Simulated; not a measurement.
# The In2S2 bilayer (AB) between two gates, part 2 of 3

How do the bands of the In2S2 bilayer (AB) follow a displacement field between two gates?

Plane-wave DFT, PBE-D3(BJ), built-in PAW.

So far. Step 2 (Relaxation): The lattice constant a goes from 3.900 to 3.878 Å.

### 3. Gated layer, displacement field 0, start network

The slab is cut off from its images along the normal. Two sheets of opposite charge stand for the gates, so the stack stays neutral in a displacement field; barriers ahead of the sheets keep electrons from leaking to them. The uncharged case sets the zero.

The cell differs from the one that the last finished run ended in (c 57.025 → 56.227 Å).

Input file input.yaml:

```yaml
crystal:
  lattice:
    - [3.8775500685, 0.0, 0.0]
    - [-1.9387750342, 3.3580568637, 0.0]
    - [0.0, 0.0, 56.2268877553]
  atoms:
    - { symbol: S, position: [0.3333333333, 0.6666666667, 0.3823793359] }
    - { symbol: In, position: [0.0, 0.0, 0.4035745823] }
    - { symbol: In, position: [0.0, 0.0, 0.4533256002] }
    - { symbol: S, position: [0.3333333333, 0.6666666667, 0.4743874705] }
    - { symbol: S, position: [0.6666666667, 0.3333333333, 0.5256008851] }
    - { symbol: In, position: [0.3333333333, 0.6666666667, 0.5466741579] }
    - { symbol: In, position: [0.3333333333, 0.6666666667, 0.596426337] }
    - { symbol: S, position: [0.6666666667, 0.3333333333, 0.6176206641] }
  periodic: [true, true, false]
  symmetry: { detect: true }
kpoints:
  mp_grid: { grid: [24, 24, 1] }
  band_path:
    path: [[0, 0, 0], [0.5, 0, 0], [0.33333333, 0.33333333, 0], [0, 0, 0]]
    npoints: 16
hamiltonian:
  xc: pbe
  dispersion: d3bj
scf:
  occupations: { method: fermi_dirac, width: 0.02585 }
  convergence: { dr2_threshold: 1.0e-10 }
output:
  forces: true
  eigenvalues: true
  dos: { projected: true, e_range: [-3, 3], de: 0.01 }
  write_potential: true
  write_density: true
  volumetric_format: npy
  elf: true
external_charges:
  - { charge: 0, barrier: 10, axis: 3, height: 38.227, sigma: 0.25 }
  - { charge: 0, barrier: 10, axis: 3, height: 18.0, sigma: 0.25 }
```

Launch:

```console
dft run input.yaml --threads 4 --pin off --max-ram 8192MiB --backend cpu --events-out ev --progress --plain --runs-dir out
```

Numbers of over 12 decimals in the logs are rounded to 6 here.

The program printed:

```text
[...]
Crystal: 8 atoms, lattice volume = 732.132 Å³
Basis set: ecut = 420 eV, 14443 PW (Γ), exchange–correlation on 54×54×768 points (8 copies of the dense FFT grid, shifted against one another)
Bands: 46, of which v1, the nominal top of the filled ones, is band 38 counted from 1 (37 counted from 0)
Symmetry: 6 space group operations
[...]
k-points: 61 of 576 (time reversal used)
[...]
SCF iter   1: F=—  HF=-26005.780937 eV  |F-HF|=—  |Δ(HF+E_count)|=         —  Δρ=1.05e-3  dr2=4.83e-2  ethr=1.77e-3  ⟨swp⟩=16.1  Hψ=20951  notcnv=0  defer=3
[...]
SCF iter  14: F=-26005.776695 eV  HF=-26005.776695 eV  |F-HF|=6.55e-11  |Δ(HF+E_count)|=  1.64e-10  Δρ=4.79e-8  dr2=1.42e-11  ethr=1.00e-12  ⟨swp⟩=22.0  Hψ=24319  notcnv=0
SCF 1 converged in 14 iterations: F = -26005.776695 eV  dr2 = 1.42e-11
[...]
NSCF: frozen V_eff on 49 k-points
[...]
SCF converged after 14 iterations
Free energy (F): -26005.776695 eV
[...]
Internal energy: -26005.776695 eV  (E = F + TS)
E sigma→0 (E₀):  -26005.776695 eV
Fermi energy:    -5.348404 eV
[...]
--- Forces (eV/Å), atoms and charges each counted from 1 ---
  atom   1  S      0.00000000    -0.00000000     0.00202793
  atom   2  In     0.00000000     0.00000000     0.00049162
  atom   3  In     0.00000000     0.00000000    -0.00060021
  atom   4  S      0.00000000     0.00000000     0.00049450
  atom   5  S      0.00000000    -0.00000000    -0.00059579
  atom   6  In     0.00000000     0.00000000     0.00067150
  atom   7  In     0.00000000     0.00000000    -0.00048087
  atom   8  S      0.00000000     0.00000000    -0.00201329
  external charge   1     0.00000000     0.00000000     0.00499956
  external charge   2     0.00000000     0.00000000    -0.00499491
  max |Σ_I F_I| component, the external charges' with the atoms': 4.04e-8 eV/Å
--- Band table (eV; the first three rows and the last of 61) ---
  k-point 0: bands = [... 34 lower, -7.0373, -7.0373, -6.8024, -6.1133, -4.7145, -4.1507, -3.1295, -3.0867, ... 4 higher]
  k-point 1: bands = [... 34 lower, -7.0931, -7.0537, -6.7326, -6.0992, -4.6124, -4.0894, -3.0402, -2.9945, ... 4 higher]
  k-point 2: bands = [... 34 lower, -7.1481, -7.1016, -6.6503, -6.0792, -4.3612, -3.9322, -2.8056, -2.7524, ... 4 higher]
  k-point 60: bands = [... 34 lower, -7.8562, -7.7710, -7.2995, -7.1870, -3.6881, -3.6568, -2.8589, -2.8521, ... 4 higher]
```

Wall time 2.3 min (4 threads of Arm Neoverse V1, shared host); peak memory 2.3 GiB; 9 min of CPU time.

The column dr2 measures how far the density is from self-consistency, as an energy; F and HF (Harris–Foulkes) agree once it is small.

This step gave:

```
gap on the k-mesh                                                                   : 1.362 eV
gap along the path                                                                  : 1.362 eV
smallest direct gap along the path                                                  : 1.399 eV
gap, the smaller of path and mesh                                                   : 1.362 eV
potential beyond the upper barrier and gate, less the barrier, from the Fermi level : 5.357 eV
```

The electron's electrostatic potential energy less the Fermi level oscillates, so the rows of the table below give means over windows of 2 Å about each position, cut where the curve ends. Its maxima inside the range that stand out by 2 % of the span (Å: eV): 24.0: -2.80, 28.1: 0.637, 32.2: -2.79. Its minima: 22.3: -5.58, 25.9: -5.63, 30.3: -5.61, 34.0: -5.57.

Running mean over a fixed 2.8 Å (it still follows the layers) of the planar mean; beyond a gate it holds the 10 eV model barrier. Table of electron's electrostatic potential energy less the Fermi level by z; means over each step:

z (Å), electron's electrostatic potential energy less the Fermi level (eV) and a bar from the least value:
```
        4       15.3 ##############################
        6       15.3 ##############################
        8       15.3 ##############################
       10       15.3 ##############################
       12       15.3 ##############################
       14       15.3 ##############################
       16       15.1 ##############################
       18       10.3 ######################
       20        3.0 ###########
       22       -4.3 
       24       -3.2 ##
       26       -4.6 
       28       -0.2 #######
       30       -4.3 
       32       -3.2 ##
       34       -4.5 
       36        2.1 ##########
       38        9.5 #####################
       40       15.0 #############################
       42       15.4 ##############################
       44       15.4 ##############################
       46       15.4 ##############################
       48       15.4 ##############################
       50       15.4 ##############################
       52       15.4 ##############################
```

The density of states has structure finer than the step of the table below, so its rows give means over 0.1 eV, whole bins alone (the curve runs from -3 to 2.63 eV). Peaks (eV: height): -2.97: 10.9, -2.82: 10.8, -2.55: 13.7, -2.41: 20.5, -1.83: 10.0, -1.16: 10.3, 1.88: 9.11.

The density of states by energy, zero at the Fermi level of the run, which the smearing sets inside the gap; means over each step:

energy (eV), density of states (states/eV a cell) and a bar:
```
     -2.9        8.8 ###################
     -2.8        8.6 ##################
     -2.7        9.9 #####################
     -2.6       10.7 #######################
     -2.5       10.7 #######################
     -2.4       14.2 ##############################
     -2.3        6.0 #############
     -2.2        4.1 #########
     -2.1        3.8 ########
     -2.0        3.5 #######
     -1.9        5.1 ###########
     -1.8        8.3 ##################
     -1.7        4.8 ##########
     -1.6        3.2 #######
     -1.5        2.9 ######
     -1.4        3.1 ######
     -1.3        3.8 ########
     -1.2        6.9 ###############
     -1.1        1.8 ####
     -1.0        1.2 ###
     -0.9        1.3 ###
     -0.8        1.9 ####
     -0.7        1.8 ####
     -0.6        0.0 
     -0.5        0.0 
     -0.4        0.0 
     -0.3        0.0 
     -0.2        0.0 
     -0.1        0.0 
      0.0        0.0 
      0.1        0.0 
      0.2        0.0 
      0.3        0.0 
      0.4        0.0 
      0.5        0.0 
      0.6        0.0 
      0.7        0.1 
      0.8        0.1 
      0.9        0.2 
      1.0        0.2 
      1.1        0.2 
      1.2        0.3 #
      1.3        1.5 ###
      1.4        2.3 #####
      1.5        2.9 ######
      1.6        3.4 #######
      1.7        6.5 ##############
      1.8        8.1 #################
      1.9        8.3 ##################
      2.0        8.2 #################
      2.1        7.4 ################
      2.2        6.3 #############
      2.3        6.1 #############
      2.4        6.3 #############
      2.5        3.1 ######
```

Projected DOS per atom over height of the atomic layer and energy from the Fermi level. Layers: S In In S S In In S from below.

Ten even steps from '_' (0.00 states/eV) to '@' (2.62 states/eV), each cell a mean:
```
__::..__..::::..
::----::::----..
::====::::====::
::----::::--==::
..............__
________________
________________
________________
________________
________________
________________
________________
________________
..____....____..
::____..::____::
::....::::....::
................
==::::----::::==
--____----____--
##__..%%@@..__**
@@....##**....@@
##::..****....##
```
Columns: height of the atomic layer (Å) from 21.5 to 34.7 (not evenly spaced); rows upwards: energy from the Fermi level (eV) from -2.98 to 2.62.

The electronic bands at the labelled points (eV, zero at the Fermi level of the run, which the smearing sets inside the gap):

```tsv
point	band 35	band 36	band 37	band 38	band 39	band 40	band 41	band 42
Γ	-1.69	-1.69	-1.45	-0.76	0.63	1.20	2.22	2.26
halfway	-2.23	-2.15	-1.18	-0.95	1.87	2.00	2.20	2.38
M	-2.63	-2.55	-1.89	-1.78	1.25	1.38	1.71	1.85
halfway	-2.61	-2.43	-1.82	-1.81	1.68	1.73	2.14	2.28
K	-2.51	-2.42	-1.95	-1.84	1.66	1.69	2.49	2.50
halfway	-2.60	-2.44	-1.17	-1.06	2.17	2.27	2.54	2.59
Γ	-1.69	-1.69	-1.45	-0.76	0.63	1.20	2.22	2.26
```

ELF in the ca plane at fractional y = 0.667, with atoms of S and In within 0.2 Å of it. It is the smooth field of the valence electrons, not physical close to the nuclei.

Values, 6 rows by 16 columns, each cell a mean:
```
0.00 0.00 0.00 0.00 0.00 0.01 0.05 0.17 0.20 0.29 0.41 0.22 0.19 0.09 0.22 0.68
0.00 0.00 0.00 0.00 0.00 0.02 0.15 0.33 0.23 0.27 0.37 0.22 0.30 0.21 0.18 0.63
0.00 0.00 0.00 0.00 0.01 0.18 0.66 0.81 0.60 0.18 0.14 0.33 0.76 0.75 0.13 0.27
0.00 0.00 0.00 0.00 0.02 0.34 0.86 0.46 0.69 0.18 0.04 0.47 0.48 0.78 0.30 0.12
0.00 0.00 0.00 0.00 0.02 0.31 0.83 0.62 0.71 0.17 0.05 0.45 0.62 0.82 0.26 0.12
0.00 0.00 0.00 0.00 0.00 0.12 0.53 0.74 0.49 0.20 0.21 0.28 0.67 0.62 0.11 0.38
```
Columns run along c (16.0 Å, from fractional 0.25 to 0.54 of the cell), rows up along a (3.9 Å). Atoms in or near the plane, at fractional coordinates: S at (0.38, 0.33), S at (0.47, 0.33).

Valence density in the ca plane at fractional y = 0.667, with atoms of S and In within 0.2 Å of it. It is the smooth field of the valence electrons, not physical close to the nuclei.

Values in units of 1e-1 e/Å³, 6 rows by 16 columns, each cell a mean:
```
0.0 0.0 0.0 0.0 0.0 0.0 0.2 0.9 2.2 1.7 1.0 2.4 1.5 0.5 0.5 2.5
0.0 0.0 0.0 0.0 0.0 0.0 0.3 1.3 2.2 1.4 0.9 2.0 1.9 0.7 0.5 2.3
0.0 0.0 0.0 0.0 0.0 0.1 1.3 6.3 3.9 0.8 0.5 1.7 6.2 3.9 0.5 1.3
0.0 0.0 0.0 0.0 0.0 0.1 3.5 8.3 6.8 0.7 0.3 2.3 8.1 8.2 0.8 1.4
0.0 0.0 0.0 0.0 0.0 0.1 2.9 9.2 6.3 0.7 0.3 2.2 8.7 7.5 0.7 1.3
0.0 0.0 0.0 0.0 0.0 0.0 0.8 4.2 3.1 1.0 0.6 1.7 4.3 2.5 0.5 1.5
```
Columns run along c (16.0 Å, from fractional 0.25 to 0.54 of the cell), rows up along a (3.9 Å). Atoms in or near the plane, at fractional coordinates: S at (0.38, 0.33), S at (0.47, 0.33).

Electrostatic potential energy in the ca plane at fractional y = 0.667, with atoms of S and In within 0.2 Å of it. With pseudopotentials it is smooth inside the atoms' cores, unlike the true potential.

Ten even steps from '0' (-39 eV) to '9' (10 eV), each cell a mean:
```
99999999999887777777776656677665566777777776
99999999999887777777776555677665566777777766
99999999999887777777776656677666666777777776
99999999999887777777666666777766666667777776
99999999999887777775224677777777653246777776
99999999999887777751000577777777620004777775
99999999999887777750000467777777610102677765
99999999999887777762001577777777620004777775
99999999999887777775335677777777654346777776
99999999999887777777666666777766666677777777
```
Columns run along c (16.0 Å, from fractional 0.25 to 0.54 of the cell; values clipped at the 3rd and 97th percentile), rows up along a (3.9 Å). Atoms in or near the plane, at fractional coordinates: S at (0.38, 0.33), S at (0.47, 0.33).

The gap, the smaller of path and mesh, is 1.362 eV.

### 4. Gated layer, displacement field 0.905 V/nm

input.yaml, as its differences from that of step 3:

```diff
@@ -30,3 +30,2 @@
   eigenvalues: true
-  dos: { projected: true, e_range: [-3, 3], de: 0.01 }
   write_potential: true
@@ -34,5 +33,6 @@
   volumetric_format: npy
-  elf: true
 external_charges:
   - { charge: 0, barrier: 10, axis: 3, height: 38.227, sigma: 0.25 }
+  - { charge: -0.006511, axis: 3, height: 39.727, sigma: 0.5 }
   - { charge: 0, barrier: 10, axis: 3, height: 18.0, sigma: 0.25 }
+  - { charge: 0.006511, axis: 3, height: 16.5, sigma: 0.5 }
```

The program printed:

```text
[...]
Crystal: 8 atoms, lattice volume = 732.132 Å³
Basis set: ecut = 420 eV, 14443 PW (Γ), exchange–correlation on 54×54×768 points (8 copies of the dense FFT grid, shifted against one another)
Bands: 46, of which v1, the nominal top of the filled ones, is band 38 counted from 1 (37 counted from 0)
Symmetry: 6 space group operations
[...]
k-points: 61 of 576 (time reversal used)
[...]
SCF iter   1: F=—  HF=-26007.417587 eV  |F-HF|=—  |Δ(HF+E_count)|=         —  Δρ=2.07e-2  dr2=6.57e0  ethr=3.10e-3  ⟨swp⟩=14.7  Hψ=19275  notcnv=0
[...]
SCF iter  16: F=-26005.773922 eV  HF=-26005.773922 eV  |F-HF|=2.36e-10  |Δ(HF+E_count)|=  1.42e-10  Δρ=4.64e-8  dr2=6.81e-11  ethr=1.00e-12  ⟨swp⟩=7.7  Hψ=18260  notcnv=0
SCF 1 converged in 16 iterations: F = -26005.773922 eV  dr2 = 6.81e-11
[...]
SCF converged after 16 iterations
Free energy (F): -26005.773922 eV
[...]
Internal energy: -26005.773922 eV  (E = F + TS)
E sigma→0 (E₀):  -26005.773922 eV
Fermi energy:    -5.349319 eV
[...]
--- Forces (eV/Å), atoms and charges each counted from 1 ---
  atom   1  S     -0.00000000    -0.00000000    -0.01675097
  atom   2  In     0.00000000     0.00000000     0.01894521
  atom   3  In     0.00000000     0.00000000     0.01628662
  atom   4  S     -0.00000000    -0.00000000    -0.01590122
  atom   5  S      0.00000000    -0.00000000    -0.01830101
  atom   6  In     0.00000000     0.00000000     0.01832177
  atom   7  In     0.00000000     0.00000000     0.01826999
  atom   8  S      0.00000000     0.00000000    -0.02026701
  external charge   1     0.00000000     0.00000000     0.00470554
  external charge   2     0.00000000     0.00000000    -0.00029468
  external charge   3     0.00000000     0.00000000    -0.00530956
  external charge   4     0.00000000     0.00000000     0.00029443
  max |Σ_I F_I| component, the external charges' with the atoms': 8.73e-7 eV/Å
--- Band table (eV; the first three rows and the last of 61) ---
  k-point 0: bands = [... 34 lower, -6.9888, -6.9888, -6.8092, -6.1073, -4.7231, -4.1429, -3.1761, -3.0416, ... 4 higher]
  k-point 1: bands = [... 34 lower, -7.0773, -7.0070, -6.7380, -6.0931, -4.6216, -4.0809, -3.0860, -2.9503, ... 4 higher]
  k-point 2: bands = [... 34 lower, -7.1292, -7.0594, -6.6559, -6.0728, -4.3723, -3.9221, -2.8493, -2.7102, ... 4 higher]
  k-point 60: bands = [... 34 lower, -7.9130, -7.7152, -7.3538, -7.1424, -3.7106, -3.6393, -2.9078, -2.8036, ... 4 higher]
```

Elapsed: 2.5 min, on 4 threads; peak memory 2 GiB; 10 min of CPU time.

This step gave:

```
gap on the k-mesh                                                                   : 1.347 eV
gap along the path                                                                  : 1.346 eV
smallest direct gap along the path                                                  : 1.384 eV
gap, the smaller of path and mesh                                                   : 1.346 eV
potential beyond the upper barrier and gate, less the barrier, from the Fermi level : 5.792 eV
```

The electronic bands at the labelled points (eV, zero at the Fermi level of the run, which the smearing sets inside the gap):

```tsv
point	band 35	band 36	band 37	band 38	band 39	band 40	band 41	band 42
Γ	-1.64	-1.64	-1.46	-0.76	0.63	1.21	2.17	2.31
halfway	-2.21	-2.12	-1.19	-0.94	1.85	2.02	2.19	2.40
M	-2.63	-2.53	-1.89	-1.77	1.24	1.38	1.74	1.84
halfway	-2.61	-2.43	-1.86	-1.76	1.63	1.78	2.11	2.30
K	-2.56	-2.37	-2.00	-1.79	1.64	1.71	2.44	2.55
halfway	-2.57	-2.43	-1.19	-1.03	2.14	2.30	2.49	2.63
Γ	-1.64	-1.64	-1.46	-0.76	0.63	1.21	2.17	2.31
```

The gap, the smaller of path and mesh, is 1.346 eV.

### 5. Gated layer, displacement field 1.81 V/nm

input.yaml, as its differences from that of step 4:

```diff
@@ -35,4 +35,4 @@
   - { charge: 0, barrier: 10, axis: 3, height: 38.227, sigma: 0.25 }
-  - { charge: -0.006511, axis: 3, height: 39.727, sigma: 0.5 }
+  - { charge: -0.013021, axis: 3, height: 39.727, sigma: 0.5 }
   - { charge: 0, barrier: 10, axis: 3, height: 18.0, sigma: 0.25 }
-  - { charge: 0.006511, axis: 3, height: 16.5, sigma: 0.5 }
+  - { charge: 0.013021, axis: 3, height: 16.5, sigma: 0.5 }
```

The program printed:

```text
[...]
Crystal: 8 atoms, lattice volume = 732.132 Å³
Basis set: ecut = 420 eV, 14443 PW (Γ), exchange–correlation on 54×54×768 points (8 copies of the dense FFT grid, shifted against one another)
Bands: 46, of which v1, the nominal top of the filled ones, is band 38 counted from 1 (37 counted from 0)
Symmetry: 6 space group operations
[...]
k-points: 61 of 576 (time reversal used)
[...]
--- Band table (eV; the first three rows and the last of 61) ---
  k-point 0: bands = [... 34 lower, -6.9238, -6.9238, -6.8244, -6.0957, -4.7404, -4.1278, -3.2284, -2.9916, ... 4 higher]
  k-point 1: bands = [... 34 lower, -7.0258, -6.9425, -6.7502, -6.0808, -4.6405, -4.0645, -3.1384, -2.9003, ... 4 higher]
  k-point 2: bands = [... 34 lower, -7.1065, -6.9964, -6.6693, -6.0592, -4.3952, -3.9019, -2.9018, -2.6604, ... 4 higher]
  k-point 60: bands = [... 34 lower, -7.9692, -7.6580, -7.4087, -7.0971, -3.7654, -3.5931, -2.9561, -2.7583, ... 4 higher]
[key lines of the parts left out:]
SCF converged after 16 iterations
Free energy (F): -26005.765832 eV
Fermi energy:    -5.350435 eV
```

It took 2.4 min on 4 threads; peak memory 2 GiB; 9.4 min of CPU time.

The electronic bands at the labelled points (eV, zero at the Fermi level of the run, which the smearing sets inside the gap):

```tsv
point	band 35	band 36	band 37	band 38	band 39	band 40	band 41	band 42
Γ	-1.57	-1.57	-1.47	-0.75	0.61	1.22	2.12	2.36
halfway	-2.19	-2.07	-1.22	-0.91	1.81	2.03	2.18	2.43
M	-2.60	-2.48	-1.93	-1.73	1.20	1.38	1.76	1.85
halfway	-2.62	-2.40	-1.90	-1.71	1.59	1.83	2.07	2.34
K	-2.62	-2.31	-2.06	-1.75	1.59	1.76	2.39	2.59
halfway	-2.52	-2.41	-1.23	-0.99	2.09	2.34	2.44	2.68
Γ	-1.57	-1.57	-1.47	-0.75	0.61	1.22	2.12	2.36
```

The gap, the smaller of path and mesh, is 1.314 eV.

### 6. Gated layer, displacement field 2.71 V/nm

input.yaml, as its differences from that of step 5:

```diff
@@ -35,4 +35,4 @@
   - { charge: 0, barrier: 10, axis: 3, height: 38.227, sigma: 0.25 }
-  - { charge: -0.013021, axis: 3, height: 39.727, sigma: 0.5 }
+  - { charge: -0.019532, axis: 3, height: 39.727, sigma: 0.5 }
   - { charge: 0, barrier: 10, axis: 3, height: 18.0, sigma: 0.25 }
-  - { charge: 0.013021, axis: 3, height: 16.5, sigma: 0.5 }
+  - { charge: 0.019532, axis: 3, height: 16.5, sigma: 0.5 }
```

The program printed:

```text
[...]
Crystal: 8 atoms, lattice volume = 732.132 Å³
Basis set: ecut = 420 eV, 14443 PW (Γ), exchange–correlation on 54×54×768 points (8 copies of the dense FFT grid, shifted against one another)
Bands: 46, of which v1, the nominal top of the filled ones, is band 38 counted from 1 (37 counted from 0)
Symmetry: 6 space group operations
[...]
k-points: 61 of 576 (time reversal used)
[...]
--- Band table (eV; the first three rows and the last of 61) ---
  k-point 0: bands = [... 34 lower, -6.8574, -6.8574, -6.8469, -6.0794, -4.7650, -4.1070, -3.2814, -2.9418, ... 4 higher]
  k-point 1: bands = [... 34 lower, -6.9589, -6.8763, -6.7677, -6.0635, -4.6672, -4.0419, -3.1917, -2.8504, ... 4 higher]
  k-point 2: bands = [... 34 lower, -7.0800, -6.9308, -6.6891, -6.0397, -4.4272, -3.8746, -2.9556, -2.6104, ... 4 higher]
  k-point 60: bands = [... 34 lower, -8.0242, -7.6000, -7.4641, -7.0517, -3.8210, -3.5503, -3.0030, -2.7175, ... 4 higher]
[key lines of the parts left out:]
SCF converged after 16 iterations
Free energy (F): -26005.752425 eV
Fermi energy:    -5.351750 eV
```

Wall time 2.4 min (4 threads); peak memory 1.9 GiB; 9.6 min of CPU time.

The gap, the smaller of path and mesh, is 1.269 eV.

(Continued in part 3 of 3.)

[Logs are printed without paths, hosts, clocks, repeated set-up lines and the standing remarks that a program may print on its own settings, such as how far it seeks lower states.]

[Hosts, paths, dates, database ids (printed as entryN), source tags and the programs' standing remarks are cut or masked in the printed files.]

[Maps of the electrostatic potential energy from the program leave out the sawtooth potential of an applied field or a dipole correction, so their vacuum need not be flat; planar profiles and work functions include it.]

[The density of states shown here was stored with 400 of the rows of the run's finer table, so its peaks can read low, often by over a quarter, or be missed, and its means over a window can be off by a tenth or more.]
